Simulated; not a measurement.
# From PBE to G0W0: P (honeycomb bilayer), part 2 of 2

Aim: the quasiparticle gap of P (honeycomb bilayer), starting from PBE.

PBE, then G0W0 on it, plane waves, PAW. Known limits of the many-body steps: finite bands, screening cutoff and k mesh; no spin-orbit coupling in G0W0.

So far. Step 2 (Relaxing the structure): The program's warnings for this run: band table not solved further. Step 3 (Bands along the symmetry lines): Over mesh and path the gap is 1.181 eV, from k = (0.133, 0.133, 0.000) to k = (0.350, 0.000, 0.000). The least direct gap found is 1.698 eV, at k = (0.300, 0.000, 0.000). On the 6×6×1 mesh alone the same run gives 1.232 eV, so that mesh misses an edge of PBE: 1.232 − 1.181 = +0.051 eV.

**4. The quasiparticle correction**

G0W0 replaces the xc potential by a self-energy built once from the orbitals of the start. Levels are corrected in the window of bands that the input names, at points of the mesh.

This step: G0W0 on PBE, plane waves, PAW; PAW set soft_1.

Contents of input.yaml:

```yaml
crystal:
  lattice:
    - [3.2570351204, 0.0, 0.0]
    - [-1.6285175602, 2.8206751553, 0.0]
    - [0.0, 0.0, 34.9]
  atoms:
    - { symbol: P, position: [0.3333333333, 0.6666666667, 0.4520772583] }
    - { symbol: P, position: [0.6666666667, 0.3333333333, 0.4164669855] }
    - { symbol: P, position: [0.6666666667, 0.3333333333, 0.5835330145] }
    - { symbol: P, position: [0.0, 0.0, 0.5479227417] }
  periodic: [true, true, false]
kpoints:
  mp_grid: { grid: [6, 6, 1] }
hamiltonian:
  xc: pbe
  pseudopotentials: { kind: paw, paw: { folder: soft_1 } }
scf:
  occupations: { method: fixed }
  convergence: { dr2_threshold: 1.0e-10 }
gw:
  n_empty_bands: 520
  ecut_chi: 80.0
  qp_bands: [v2, c2]
  qp_kpoints: band_edges
  screening: { model: contour_deformation }
```

On the command line:

```bash
dft run input.yaml --threads 3 --pin off --max-ram 92160MiB --backend cuda --events-out ev --progress --plain --runs-dir out --devices 1 --max-vram 13GiB
```

Numbers of over 12 decimals in the logs are rounded to 6 here.

The program printed:

```text
GPUs: using 1 of 1 available (devices: 1).
[...]
GPU FFT provider: cuFFT
GPU libraries: cuBLAS 13.8.2, cuFFT 12.4.0, cuSOLVER 12.3.4
Crystal: 4 atoms, lattice volume = 320.628 Å³
Basis set: ecut = 420 eV, 6381 PW (Γ)
Bands: 14, of which v1, the nominal top of the filled ones, is band 10 counted from 1 (9 counted from 0)
Symmetry: 12 space group operations
[...]
k-points: 7 of 36
[...]
GPU buffer pool allocated for 138240 grid points (all kernels)
[...]
SCF iter   1: F=—  HF=-3022.734669 eV  |F-HF|=—  |Δ(HF+E_count)|=         —  Δρ=1.91e-2  dr2=8.78e-1  ethr=3.10e-3  ⟨swp⟩=7.7  Hψ=771  notcnv=0  defer=10
[...]
SCF iter  12: F=-3022.528882 eV  HF=-3022.528882 eV  |F-HF|=5.73e-11  |Δ(HF+E_count)|=  2.73e-12  Δρ=1.13e-7  dr2=9.72e-11  ethr=1.00e-12  ⟨swp⟩=13.3  Hψ=866  notcnv=0
SCF 1 converged in 12 iterations: F = -3022.528882 eV  dr2 = 9.72e-11
[...]
NSCF: frozen V_eff on 7 k-points
the band table was solved once the SCF had ended and its energy, with any forces and stress, was formed, with the checks that follow a solve (939 applications of the Hamiltonian). They found nothing against the state; the energy, forces and stress were not computed again (output.eigenvalues in the input reference)
[...]
G₀W₀ screening: q 1/7
[... further progress lines ...]
SCF converged after 12 iterations
Free energy (F): -3022.528882 eV
[...]
Internal energy: -3022.528882 eV  (E = F + TS)
E sigma→0 (E₀):  -3022.528882 eV
Fermi energy:    -5.646482 eV
[...]
--- Band table (eV; the first three rows and the last of 7) ---
  k-point 0: bands = [... 6 lower, -6.2426, -6.2389, -6.2389, -5.7799, -2.2558, -2.2558, -2.2482, -2.1654]
  k-point 1: bands = [... 6 lower, -7.0636, -7.0291, -6.9921, -5.6465, -3.2162, -3.1646, -1.3053, -1.1679]
  k-point 2: bands = [... 6 lower, -8.0828, -8.0400, -6.7847, -6.1886, -4.4142, -3.9724, -2.4184, -1.6336]
  k-point 6: bands = [... 6 lower, -8.0246, -7.9959, -7.9959, -7.8347, -4.0508, -4.0508, -1.3349, -0.6537]
--- G₀W₀: contour deformation, 7 samples at zero and on the imaginary axis and 2 off it, 36 q-points, 520 empty bands' worth ---
  eigenvalues of the whole cell's RPA ε∞ on this k-mesh (on a slab, of 1 + 4πα/V) = 1.2108, 4.2484, 4.2484; static W/v taken at q = 0 is 0.419112
  bands read: the sum over 530 bands ends inside a degenerate multiplet in 2 slots, whose members it reads at an even weight; the widest, k=0: bands 530 to 531 (counted from 1) at 1/2 each
  gw.qp_kpoints: band_edges: 6 of 7 stored k-points solved, in 1 pass; an edge of the gap read off the rows below is read off those points alone
    valence top: of the k-points left out ik 5 came nearest to being solved in a further pass, in band 10 (counted from 1, as in the quasiparticle table): it holds the edge there only if its correction is more favourable than any solved in that band by at least 1.096 eV; those differ by 0.088 eV
    conduction bottom: of the k-points left out ik 5 came nearest to being solved in a further pass, in band 11 (counted from 1, as in the quasiparticle table): it holds the edge there only if its correction is more favourable than any solved in that band by at least 0.868 eV; those differ by 0.213 eV
    ik  band        ε_KS         Σx   Σc(E_QP)       V_xc       Z   E_QP_lin       E_QP  E_QP is
     0     9     -6.2389   -16.7507     1.2296   -15.1373  0.7440    -6.6255    -6.6228  root
     0    10     -5.7799   -14.5013     1.4279   -12.4878  0.7317    -6.3738    -6.3653  root
     0    11     -2.2558    -8.7902    -4.4155   -13.8381  0.7246    -1.6145    -1.6235  root
     0    12     -2.2558    -8.7902    -4.4155   -13.8381  0.7246    -1.6145    -1.6235  root
     1     9     -6.9921   -14.2907     1.9419   -11.7080  0.7091    -7.6510    -7.6329  root
     1    10     -5.6465   -14.8854     1.3500   -12.9782  0.7327    -6.2105    -6.2036  root
     1    11     -3.2162    -8.5887    -4.0473   -13.1983  0.7412    -2.6462    -2.6539  root
     1    12     -3.1646    -8.8621    -4.0739   -13.5072  0.7389    -2.5854    -2.5934  root
     2     9     -6.7847   -15.3871     1.7722   -13.0465  0.7122    -7.3618    -7.3530  root
     2    10     -6.1886   -15.5886     1.3880   -13.7033  0.7261    -6.6921    -6.6858  root
     2    11     -4.4142    -8.1917    -3.6103   -12.2522  0.7549    -3.9602    -3.9639  root
     2    12     -3.9724    -8.3019    -3.6833   -12.4447  0.7504    -3.5083    -3.5128  root
     3     9     -7.8961   -15.2951     2.1142   -12.6252  0.6949    -8.4599    -8.4518  root
     3    10     -7.2549   -15.3541     1.6838   -13.1630  0.7108    -7.7677    -7.7621  root
     3    11     -4.2535    -8.0308    -3.8094   -12.3232  0.7556    -3.7659    -3.7705  root
     3    12     -4.0578    -7.8414    -3.9018   -12.2374  0.7545    -3.5584    -3.5636  root
     4     9     -6.6263   -14.9163     1.7451   -12.5724  0.7152    -7.2365    -7.2251  root
     4    10     -5.7560   -15.6179     1.3674   -13.7307  0.7303    -6.2817    -6.2759  root
     4    11     -2.8440    -8.3534    -3.8731   -12.6954  0.7396    -2.3717    -2.3752  root
     4    12     -2.3449    -8.1712    -4.0503   -12.7136  0.7318    -1.8480    -1.8529  root
     6     9     -7.9959   -16.1318     2.2623   -13.3413  0.6981    -8.5308    -8.5241  root
     6    10     -7.8347   -16.2962     2.2233   -13.5418  0.6947    -8.3726    -8.3657  root
     6    11     -4.0508    -7.3331    -3.5753   -11.3273  0.7488    -3.6285    -3.6319  root
     6    12     -4.0508    -7.3331    -3.5753   -11.3273  0.7488    -3.6285    -3.6319  root
```

The job ended after 22 s (1 × NVIDIA H100 80GB HBM3 (shared by 6 runs) with 3 threads of AMD EPYC 7R13 (Zen 3), shared host; peak memory 1.8 GiB; 27 s of CPU time).

Numbers from this step:

- bands summed: 530
- plane waves in the screening matrix: 549
- q-points in the mesh: 36
- G0W0 gap over the corrected points: 2.240 eV
- k of the valence top: 0, 0.1667, 0
- k of the conduction bottom: 0, 0.3333, 0
- starting gap on the mesh: 1.232 eV
- Z at the valence top: 0.7327
- Z at the conduction bottom: 0.7549
- least direct G0W0 gap over the corrected points: 2.722 eV

Over 6 of 7 irreducible mesh points the G0W0 gap is 2.240 eV, from k = (0.000, 0.167, 0.000) to k = (0.000, 0.333, 0.000). The PBE gap of this run on the mesh is 1.232 eV. The two states that bound the G0W0 gap lie that far apart at the start, so the correction of the gap is 2.240 − 1.232 = +1.008 eV.

Labels follow the order of the start: v1 is the top filled band, c1 the lowest empty one; levels that stay degenerate share a row, the window can cut a multiplet, doubted levels are not marked in this list, bands outside the window were not corrected, and the list may be a part of the corrected levels. Levels before and after the correction, in eV, zero at the valence-band top of each column:

|  | conduction bottom | valence top |
| --- | --- | --- |
| Kohn-Sham | 1.23 | 0.00 |
| G0W0 | 2.24 | 0.00 |

|  | level | occupation | energy (eV) |
| --- | --- | --- | --- |
| Kohn-Sham | (0 0.167 0) v2 | 2 | -1.346 |
| Kohn-Sham | (0 0.167 0) v1 | 2 | 0.000 |
| Kohn-Sham | (0 0.167 0) c1 | 0 | 2.430 |
| Kohn-Sham | (0 0.167 0) c2 | 0 | 2.482 |
| Kohn-Sham | (0 0.333 0) v2 | 2 | -1.138 |
| Kohn-Sham | (0 0.333 0) v1 | 2 | -0.542 |
| Kohn-Sham | (0 0.333 0) c1 | 0 | 1.232 |
| Kohn-Sham | (0 0.333 0) c2 | 0 | 1.674 |
| G0W0 | (0 0.167 0) v2 | 2 | -1.429 |
| G0W0 | (0 0.167 0) v1 | 2 | 0.000 |
| G0W0 | (0 0.167 0) c1 | 0 | 3.550 |
| G0W0 | (0 0.167 0) c2 | 0 | 3.610 |
| G0W0 | (0 0.333 0) v2 | 2 | -1.149 |
| G0W0 | (0 0.333 0) v1 | 2 | -0.482 |
| G0W0 | (0 0.333 0) c1 | 0 | 2.240 |
| G0W0 | (0 0.333 0) c2 | 0 | 2.691 |

The parts of the quasiparticle energy for the two states that bound the G0W0 gap, in eV on the run's own scale (QP = start + Σx + Σc − Vxc, with Σc at the quasiparticle energy):

| edge | k | band | start | Σx | Σc | Vxc | Z | QP |
| --- | --- | --- | --- | --- | --- | --- | --- | --- |
| valence top | (0.000, 0.167, 0.000) | 10 | −5.646 | −14.885 | 1.350 | −12.978 | 0.733 | −6.204 |
| conduction bottom | (0.000, 0.333, 0.000) | 11 | −4.414 | −8.192 | −3.610 | −12.252 | 0.755 | −3.964 |

**5. Side by side**

Each gap is the least one over the points named; times are wall times on shared hosts, not benchmarks. A G0W0 time includes the run's own self-consistent start. Rows marked * are further runs, not shown as steps, whose inputs differ from the G0W0 step on the same start in the columns given; solver thresholds can differ too.

| level | mesh | files, cutoff | bands summed, screening | points | gap (eV) | valence top | conduction bottom | least direct gap (eV) | time |
| --- | --- | --- | --- | --- | --- | --- | --- | --- | --- |
| PBE | 6×6×1 | soft_1 PAW, 420 eV | - | mesh and path | 1.181 | (0.133, 0.133, 0.000) | (0.350, 0.000, 0.000) | 1.698 | 5.4 s |
| G0W0@PBE* | 6×6×1 | soft_1 PAW, 420 eV | 222, 44 eV | 6 of 7 irreducible mesh points | 2.158 | (0.000, 0.167, 0.000) | (0.000, 0.333, 0.000) | 2.627 | 10 s |
| G0W0@PBE | 6×6×1 | soft_1 PAW, 420 eV | 530, 80 eV | 6 of 7 irreducible mesh points | 2.240 | (0.000, 0.167, 0.000) | (0.000, 0.333, 0.000) | 2.722 | 22 s |

**6. What came out**

```json
{
 "PBE gap over mesh and path": "1.181 eV, from k = (0.133, 0.133, 0.000) to k = (0.350, 0.000, 0.000)",
 "G0W0@PBE gap over 6 of 7 irreducible mesh points": "2.240 eV, from k = (0.000, 0.167, 0.000) to k = (0.000, 0.333, 0.000)",
 "GW settings": "6×6×1 mesh, 520 empty bands, screening to 80 eV, PAW set soft_1 files",
 "known limits": "finite bands, screening cutoff and k mesh; no spin-orbit coupling in G0W0"
}
```

Over 6 of 7 irreducible mesh points the G0W0 gap is 2.240 eV, from k = (0.000, 0.167, 0.000) to k = (0.000, 0.333, 0.000). The PBE gap of this run on the mesh is 1.232 eV. The two states that bound the G0W0 gap lie that far apart at the start, so the correction of the gap is 2.240 − 1.232 = +1.008 eV. The valence state moves by −6.204 − (−5.646) = −0.558 eV and the conduction state by −3.964 − (−4.414) = +0.450 eV, on the run's own scale; with 222 bands the edge states move by −0.271 and +0.656 eV, so the split between the edges depends on the bands and cutoff. Over mesh and path, PBE puts the valence top at k = (0.133, 0.133, 0.000) and conduction bottom at k = (0.350, 0.000, 0.000), where no G0W0 correction was computed. The G0W0 gap over the whole zone is therefore not known from this run; at its settings it can only be equal to or under the 2.240 eV found, and no correction is carried over from another point. For the start itself the gap is 1.181 eV over mesh and path and 1.232 eV on the mesh of the G0W0 run. From 222 bands and 44 eV to 530 bands and 80 eV the gap moves by 2.240 − 2.158 = +0.082 eV; bands and screening cutoff rise together, so their parts are not told apart. Two runs can't test a law of convergence, so the limit is not known. The G0W0 runs are scalar-relativistic. No pair of G0W0 runs that differ in the mesh alone is shown (6×6×1 is a supercell whose nearest images lie 20 Å apart), so the error from the mesh is not known here. G0W0 is shown with one set of atomic data (soft_1 PAW), so the error from the files is not known here.

[Paths, hosts, dates, memory and timing lines, banners, echoed tables and standing remarks are left out of the program output.]

[Logs are printed without paths, hosts, clocks, repeated set-up lines and the standing remarks that a program may print on its own settings, such as how far it seeks lower states.]

[Runs of the session that timed out or met a known fault of the program may be left out.]

[Cells called generated may have been cut or substituted from an entry of the Crystallography Open Database or the Materials Project.]

[Hosts, paths, dates, database ids (printed as entryN), source tags and the programs' standing remarks are cut or masked in the printed files.]
